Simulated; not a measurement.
# SnO (model cell, started as wurtzite): phonon inputs changed

Wanted: the effect of changed and faulty phonon settings on SnO (model cell, started as wurtzite).

Program: an electronic-structure code. Level of theory: DFT PBEsol, scalar-relativistic, plane waves, PAW. Results are calculated unless marked as measured.

The structure was built from a prototype and need not be the compound's stable phase.

## 1. The starting structure

Symmetry: P6_3mc, No. 186, hexagonal system. Conventional cell: a = 4.087 Å, b = 4.087 Å, c = 5.390 Å, α = 90.00°, β = 90.00°, γ = 120.00°. Nearest to Sn lie 4 O at 2.20 to 2.41 Å. O has 4 Sn at 2.20 to 2.41 Å nearest. Farther neighbours and most contacts between anions are not listed.

## 2. Modes at Γ

The cell comes from relaxations at this level that are not shown. The zone centre comes first: it holds the modes that light can see, as far as symmetry allows. The response to a homogeneous field gives the Born charges and the dielectric tensor, and its change with displacement the Raman tensors.

File input.yaml:

```yaml
crystal:
  lattice:
    - [4.0871304594, 3.0745e-06, 0.0]
    - [-2.0435678923, 3.5395572692, 0.0]
    - [0.0, 0.0, 5.3898076816]
  atoms:
    - { symbol: Sn, position: [0.3333333333, 0.6666666667, -0.0163155363] }
    - { symbol: Sn, position: [0.6666666667, 0.3333333333, 0.4836844637] }
    - { symbol: O, position: [0.3333333333, 0.6666666667, 0.3913155363] }
    - { symbol: O, position: [0.6666666667, 0.3333333333, 0.8913155363] }
kpoints:
  mp_grid: { grid: [9, 9, 4] }
hamiltonian:
  xc: pbesol
scf:
  occupations: { method: fixed }
output:
  eigenvalues: true
phonons:
  method: dfpt
  dielectric: true
  rigid_motions: translations
  raman: true
```

Started as:

```console
dft run input.yaml --threads 4 --pin off --max-ram 7168MiB --backend cpu --events-out ev --progress --plain --runs-dir out
```

Numbers of over 12 decimals in the logs are rounded to 6 here.

The program printed:

```text
Engine: dft, aarch64-unknown-linux-gnu
Pseudopotentials: kind: paw
Pseudopotential: Sn, paw, valence charge 14, recommended cutoff 420 eV (normal), Sn.paw
Pseudopotential: O, paw, valence charge 6, recommended cutoff 420 eV (normal), O.paw
Functional definition: PBEsol
  exchange = pbesol_x
  correlation = pbesol_c
Crystal: 4 atoms, lattice volume = 77.972 Å³
Basis set: ecut = 420 eV, 1555 PW (Γ), exchange–correlation on 60×60×80 points (8 copies of the dense FFT grid, shifted against one another)
Bands: 24, of which v1, the nominal top of the filled ones, is band 20 counted from 1 (19 counted from 0)
Symmetry: 12 space group operations
k-points: 95 of 324 (irreducible under 2 space group operations, time reversal used)
Non-local potential: Sn, projectors of the file, l = 0: 2, l = 1: 2, l = 2: 2, l = 3: 2
Non-local potential: O, projectors of the file, l = 0: 2, l = 1: 2, l = 2: 1
PAW form: soft (Blöchl's): semilocal exchange-correlation on the pseudo side does not see the compensation charge
PAW frozen core: Sn, regenerated for the run's functional, and the local potential with it (the file was generated under x = pbe(κ = 0.804, μ = 0.219515), c = pbe(β = 0.066725))
PAW frozen core: O, regenerated for the run's functional, and the local potential with it (the file was generated under x = pbe(κ = 0.804, μ = 0.219515), c = pbe(β = 0.066725))
PAW one-centre angular grid: Sn, 590 points (default); XC on 64 Gauss nodes
PAW one-centre angular grid: O, 110 points (default); XC on 64 Gauss nodes
Initial density: superposition of atomic densities (neutral atoms: chi_scale 0, normalization atom), corrected by the library's trained network
Initial wavefunctions: pseudopotential atomic-orbital guess
Functional: x = pbesol(κ = 0.804, μ = 0.123457), c = pbesol(β = 0.046)
SCF iter   1: F=—  HF=-13019.702928 eV  |F-HF|=—  |Δ(HF+E_count)|=         —  Δρ=2.15e-2  dr2=3.60e-1  ethr=1.77e-3  ⟨swp⟩=5.0  Hψ=8983  notcnv=0  defer=187
preconditioner: auto → Resta (q_TF=auto, 2.441 Å⁻¹)  ε∞=3.4  [insulator: Δε(μ)=1.103 eV  Ē_g=17.092 eV  n_scr=22 (ndim 8)  ℏωp=26.6 eV  f_vac=0.057  ε∞_Penn≈3.4]
SCF iter   2: F=—  HF=-13019.655999 eV  |F-HF|=—  |Δ(HF+E_count)|=   4.69e-2  Δρ=1.36e-2  dr2=1.16e-1  ethr=9.00e-4  ⟨swp⟩=2.0  Hψ=4102  notcnv=0  defer=180
SCF iter   3: F=—  HF=-13019.632162 eV  |F-HF|=—  |Δ(HF+E_count)|=   2.38e-2  Δρ=1.77e-3  dr2=1.28e-3  ethr=2.91e-4  ⟨swp⟩=2.0  Hψ=3020  notcnv=0  defer=187
SCF iter   4: F=—  HF=-13019.632205 eV  |F-HF|=—  |Δ(HF+E_count)|=   4.25e-5  Δρ=4.42e-4  dr2=2.02e-4  ethr=3.21e-6  ⟨swp⟩=2.3  Hψ=4280  notcnv=0  defer=188
SCF iter   5: F=—  HF=-13019.632186 eV  |F-HF|=—  |Δ(HF+E_count)|=   1.87e-5  Δρ=1.67e-4  dr2=2.10e-5  ethr=5.04e-7  ⟨swp⟩=2.0  Hψ=4180  notcnv=0  defer=181
SCF iter   6: F=—  HF=-13019.632180 eV  |F-HF|=—  |Δ(HF+E_count)|=   5.95e-6  Δρ=4.64e-5  dr2=2.11e-6  ethr=5.24e-8  ⟨swp⟩=2.0  Hψ=4134  notcnv=0
SCF iter   7: F=—  HF=-13019.632183 eV  |F-HF|=—  |Δ(HF+E_count)|=   2.98e-6  Δρ=1.29e-5  dr2=1.73e-7  ethr=5.27e-9  ⟨swp⟩=2.1  Hψ=2809  notcnv=0
SCF iter   8: F=—  HF=-13019.632183 eV  |F-HF|=—  |Δ(HF+E_count)|=   2.35e-9  Δρ=3.64e-6  dr2=1.33e-8  ethr=4.33e-10  ⟨swp⟩=3.0  Hψ=4304  notcnv=0
SCF iter   9: F=—  HF=-13019.632183 eV  |F-HF|=—  |Δ(HF+E_count)|=   2.21e-9  Δρ=3.85e-7  dr2=1.08e-10  ethr=3.31e-11  ⟨swp⟩=3.0  Hψ=4193  notcnv=0
SCF iter  10: F=-13019.632183 eV  HF=-13019.632183 eV  |F-HF|=5.46e-12  |Δ(HF+E_count)|=  8.37e-11  Δρ=5.96e-8  dr2=2.61e-12  ethr=1.00e-12  ⟨swp⟩=7.9  Hψ=13413  notcnv=0
SCF 1 converged in 10 iterations: F = -13019.632183 eV  dr2 = 2.61e-12
  greatest PAW one-centre occupation: 0.993 electrons in one spin orbital (limit 2), on the Sn atom at site 1 (counted from 0), in its partial waves of l = 2
NSCF: frozen V_eff on 4 k-points
DFPT response loops at Γ: preconditioner auto → Resta (q_TF=auto, 2.441 Å⁻¹)  ε∞=7.3 (no band partly filled); β = 1.00, the filter's whole step (`scf.mixing.beta` (0.50) is not read by the response loops at its default; to damp them type it under 1.00, their step now; it binds the ground state too); Broyden in place of MSR1
── the response to a field inside a basis, on 12×12×8 k-points: an SCF that follows is theirs, and a resumed run solves both again ──
Bands: 21, of which v1, the nominal top of the filled ones, is band 20 counted from 1 (19 counted from 0)
k-points: 168
Initial density: handed on by an earlier stage of this run
Initial wavefunctions: pseudopotential atomic-orbital guess (no wavefunctions were taken with the density)
Eigensolver: Dense (168 Hₖ)
SCF iter   1: F=—  HF=-13019.626933 eV  |F-HF|=—  |Δ(HF+E_count)|=         —  Δρ=4.10e-4  dr2=4.21e-5  ethr=1.00e-1
preconditioner: auto → Resta (q_TF=auto, 2.441 Å⁻¹)  ε∞=3.8  [insulator: Δε(μ)=1.043 eV  Ē_g=15.907 eV  n_scr=22 (ndim 8)  ℏωp=26.6 eV  f_vac=0.058  ε∞_Penn≈3.8]
SCF iter   2: F=—  HF=-13019.626931 eV  |F-HF|=—  |Δ(HF+E_count)|=   1.36e-6  Δρ=1.98e-4  dr2=2.17e-5  ethr=1.05e-7
SCF iter   3: F=—  HF=-13019.626930 eV  |F-HF|=—  |Δ(HF+E_count)|=   1.70e-6  Δρ=1.09e-4  dr2=2.03e-6  ethr=5.43e-8
SCF iter   4: F=—  HF=-13019.626930 eV  |F-HF|=—  |Δ(HF+E_count)|=   6.99e-7  Δρ=2.42e-5  dr2=1.60e-7  ethr=5.08e-9
SCF iter   5: F=—  HF=-13019.626930 eV  |F-HF|=—  |Δ(HF+E_count)|=   5.04e-8  Δρ=3.42e-6  dr2=6.94e-9  ethr=3.99e-10
SCF iter   6: F=—  HF=-13019.626930 eV  |F-HF|=—  |Δ(HF+E_count)|=  7.79e-10  Δρ=3.95e-7  dr2=1.22e-10  ethr=1.73e-11
SCF iter   7: F=-13019.626930 eV  HF=-13019.626930 eV  |F-HF|=1.09e-11  |Δ(HF+E_count)|=  1.38e-10  Δρ=1.00e-7  dr2=7.18e-12  ethr=1.00e-12
SCF 1 converged in 7 iterations: F = -13019.626930 eV  dr2 = 7.18e-12
DFPT response loops at Γ: preconditioner auto → Resta (q_TF=auto, 2.441 Å⁻¹)  ε∞=7.6 (no band partly filled); β = 1.00, the filter's whole step (`scf.mixing.beta` (0.50) is not read by the response loops at its default; to damp them type it under 1.00, their step now; it binds the ground state too); Broyden in place of MSR1
DFPT response loops at Γ: mixed as the last ones told, above
WARN: field response: ε∞ stands inside a basis, on 12×12×8 points; the force constants stand on the 9×9×4 k-mesh, whose period is 9.82 times the interband length at k = (0.3333, 0.3333, -0.5000), direct gap 1.263 eV, under 14: take them and everything formed from them as unconverged, and compare with a denser kpoints.mp_grid
SCF converged after 10 iterations
Free energy (F): -13019.632183 eV
Harris-Foulkes:  -13019.632183 eV  (|F-HF|=5.46e-12)
Internal energy: -13019.632183 eV  (E = F + TS)
E sigma→0 (E₀):  -13019.632183 eV
Fermi energy:    8.443769 eV
--- Per-component energies (eV) ---
  E_band       = -231.655294
  E_kinetic    = 717.627438
  E_local      = -2671.002806  (includes V_loc(G=0)·N_el)
  E_nonlocal   = 34.403753
  E_hartree    = 1418.278629
  E_xc         = -905.341485
  E_vxc        = -381.427071  (∫ρ·V_xc dr)
  E_paw        = -8426.457870  (= ΣΔE_a)
  E_vpaw       = -767.818550  (= ΣTr[D̂ρ^β])
  E_aug_tail   = 0.004638  (compensation charges beyond the density's cutoff)
  E_ewald      = -3187.784735
  E_core_change = 0.640255  (= ΣΔE_core)
  E_smearing   = -0.000000  (= −TS)
  E_closure    = -0.000000  (closes the sum)
  Σ components = -13019.632183   (vs F -13019.632183, Δ=0.00e0)
--- Band table (eV; the first three rows and the last of 95) ---
  k-point 0: bands = [... 16 lower, 4.9177, 4.9548, 4.9548, 5.3138, 11.6651, 12.0545, 12.0545, 12.9614]
  k-point 1: bands = [... 16 lower, 4.8395, 4.8395, 5.5388, 5.8087, 11.3794, 12.0474, 12.0474, 12.6824]
  k-point 2: bands = [... 16 lower, 4.5459, 4.5459, 6.2620, 6.2620, 11.7097, 11.7097, 12.2322, 12.2322]
  k-point 94: bands = [... 16 lower, 4.6189, 4.6189, 7.7710, 7.7710, 9.7411, 9.7411, 11.7117, 11.7117]
--- Phonons (Γ-DFPT): 4 representative perturbations + reference, on 95 of 324 k-points (Σ response iterations 12) ---
  k mesh reduced under 2 symmetry operations, with k and −k counted as one. Each operation leaves every solved perturbation unchanged. A smaller set is not considered because the run solves the response to a homogeneous field
  ASR residual: 4.761e-5 → 0.000e0 eV/Å²; symmetrization residual: 1.333e-4 eV/Å²
  ASR residual per site (eV/Å²): 2.31e-5 2.31e-5 4.76e-5 4.76e-5
  Γ frequencies (cm⁻¹): 0.00 0.00 0.00 40.48 40.48 102.98 102.98 123.93 203.96 203.96 249.23 270.67
  ε∞ (high-frequency dielectric tensor):
       11.382995    -0.000000     0.000000
       -0.000000    11.382995    -0.000000
        0.000000    -0.000000    11.503721
  ε⁰ (static dielectric tensor: ions relaxed, cell fixed):
       23.701189    -0.000000     0.000000
       -0.000000    23.701189    -0.000000
        0.000000    -0.000000    23.949506
  ε⁰ − ε∞ (ionic part):
       12.318194    -0.000000     0.000000
       -0.000000    12.318194    -0.000000
        0.000000    -0.000000    12.445786
  softest optical mode at Γ: 40.48 cm⁻¹; the repairs (sum rule, projections) moved no ω² at Γ by more than (5.29 cm⁻¹)²
  Born effective charges Z* (e; rows j = field, columns β = displacement):
    site 0:
         2.39251   -0.00000    0.00000
        -0.00000    2.39251   -0.00000
         0.00000   -0.00000    3.19144
    site 1:
         2.39251   -0.00000    0.00000
        -0.00000    2.39251   -0.00000
         0.00000   -0.00000    3.19144
    site 2:
        -2.39251    0.00000   -0.00000
         0.00000   -2.39251    0.00000
        -0.00000    0.00000   -3.19144
    site 3:
        -2.39251    0.00000   -0.00000
         0.00000   -2.39251    0.00000
        -0.00000    0.00000   -3.19144
  Z* charge neutrality: 9.722e-3 e pre-enforcement
  solved inside a basis spanned on kpoints, on 12×12×8 k-points transformed towards the longest dipole: ε∞ is read to err by 6.1e-2, Z* by 5.0e-2 e (field_mesh: kpoints solves on kpoints); Z* is corrected for what the basis lacks
  Raman tensors (in the event stream and the table raman_tensors.tsv): an entry may err by 5.1e0 Å², one of the second-order susceptibility by 1.5e2 pm/V (basis, points and sum rule); their sum over the sites missed zero by 1.213e-3 Å² ahead of its enforcement
  optical modes at Γ without the LO–TO term, one row a degenerate level:
      ω (cm⁻¹)  modes    IR ((D/Å)²/amu)  static Raman (Å⁴/amu)  depolarisation
         40.48      2             0.0000                87.6751           0.750
        102.98      2             0.0000               882.0326           0.750
        123.93      1             0.0000                 0.0000               —
        203.96      2            37.4668               124.0911           0.750
        249.23      1             0.0000                 0.0000               —
        270.67      1            33.3336              6314.9788           0.026
  optical modes at Γ + LO–TO along q̂ = [1.0000, 0.0000, 0.0000]:
      ω (cm⁻¹)  modes    IR ((D/Å)²/amu)  static Raman (Å⁴/amu)  depolarisation
         40.48      2             0.0000                87.6751           0.750
        102.98      2             0.0000               882.0326           0.750
        123.93      1             0.0000                 0.0000               —
        203.96      1            18.7334                62.0456           0.750
        249.23      1             0.0000                 0.0000               —
        270.67      1            33.3336              6314.9788           0.026
        294.31      1            18.7334               773.1467           0.750
  optical modes at Γ + LO–TO along q̂ = [0.0000, 1.0000, 0.0000]:
      ω (cm⁻¹)  modes    IR ((D/Å)²/amu)  static Raman (Å⁴/amu)  depolarisation
         40.48      2             0.0000                87.6751           0.750
        102.98      2             0.0000               882.0326           0.750
        123.93      1             0.0000                 0.0000               —
        203.96      1            18.7334                62.0456           0.750
        249.23      1             0.0000                 0.0000               —
        270.67      1            33.3336              6314.9788           0.026
        294.31      1            18.7334               773.1467           0.750
  optical modes at Γ + LO–TO along q̂ = [0.0000, 0.0000, 1.0000]:
      ω (cm⁻¹)  modes    IR ((D/Å)²/amu)  static Raman (Å⁴/amu)  depolarisation
         40.48      2             0.0000                87.6751           0.750
        102.98      2             0.0000               882.0326           0.750
        123.93      1             0.0000                 0.0000               —
        203.96      2            37.4668               124.0911           0.750
        249.23      1             0.0000                 0.0000               —
        390.54      1            33.3336              9567.2883           0.706
```

It took 7.1 min on 4 threads of Arm Neoverse V2, shared host; peak memory 2.6 GiB.

Reading the cycles: dr2 is the Hartree energy of the density residual (eV), the measure of convergence; HF is the Harris–Foulkes estimate of the energy, which meets the free energy F at convergence.

A gap read on the k-mesh alone can miss the band edges.

Numbers from this step:

```
gap on the k-mesh                                       : 1.135 eV
volume per atom                                         : 19.49 Å³
sum-rule residual before enforcement                    : 4.76e-5 eV/Å²
miss of the charge sum rule                             : 0.009722 e
estimated error of the dielectric tensor                : 0.06135
estimated error of the Born charges                     : 0.04992 e
point group                                             : 6mm
highest optical mode at the zone centre (no LO-TO term) : 270.7 cm⁻¹
lowest optical zone-centre mode                         : 40.48 cm⁻¹
mean high-frequency dielectric constant                 : 11.42
largest Born charge (third of the trace)                : 2.659 e
mean static dielectric constant                         : 23.78
top of the zone-centre spectrum with the field          : 390.5 cm⁻¹
```

Without the LO-TO term. Patterns of degenerate modes are one choice out of their space. Modes at Γ, with each element's share of the kinetic energy:

```csv
mode,frequency (cm⁻¹),symmetry,Sn %,O %
1,0.0,acoustic,88,12
2,0.0,acoustic,88,12
3,0.0,acoustic,88,12
4,40.5,E2,30,70
5,40.5,E2,30,70
6,103.0,E2,70,30
7,103.0,E2,70,30
8,123.9,B1,68,32
9,204.0,E1,12,88
10,204.0,E1,12,88
11,249.2,B1,32,68
12,270.7,A1,12,88
```

Displacements in mode 5 (40.5 cm⁻¹), the largest set to 1:
```
Sn1  0.24 -0.01  0.00
Sn2 -0.24  0.01  0.00
O3  -1.00  0.06  0.00
O4   1.00 -0.06  0.00
```

Displacements in mode 12 (270.7 cm⁻¹), the largest set to 1:
```
Sn1  0.00  0.00 -0.13
Sn2  0.00  0.00 -0.13
O3   0.00  0.00  1.00
O4   0.00  0.00  1.00
```

Before it was imposed, the acoustic sum rule was missed by 4.8e-5 eV/Å² and the charge sum rule by 0.0097 e. Small misses are needed for a sound result but don't prove that mesh and cutoff are converged. The lowest optical mode is real, 40.5 cm⁻¹.

The log warns of the k mesh: “the force constants stand on the 9×9×4 k-mesh, whose period is 9.82 times the interband length at k = (0.3333, 0.3333, -0.5000), direct gap 1.263 eV, under 14: take them and everything formed from them as unconverged”.

(Continued in part 2 of 2.)

[Logs are printed without paths, hosts, clocks, repeated set-up lines and the standing remarks that a program may print on its own settings, such as how far it seeks lower states.]

[Hosts, paths, dates, database ids (printed as entryN), source tags and the programs' standing remarks are cut or masked in the printed files.]
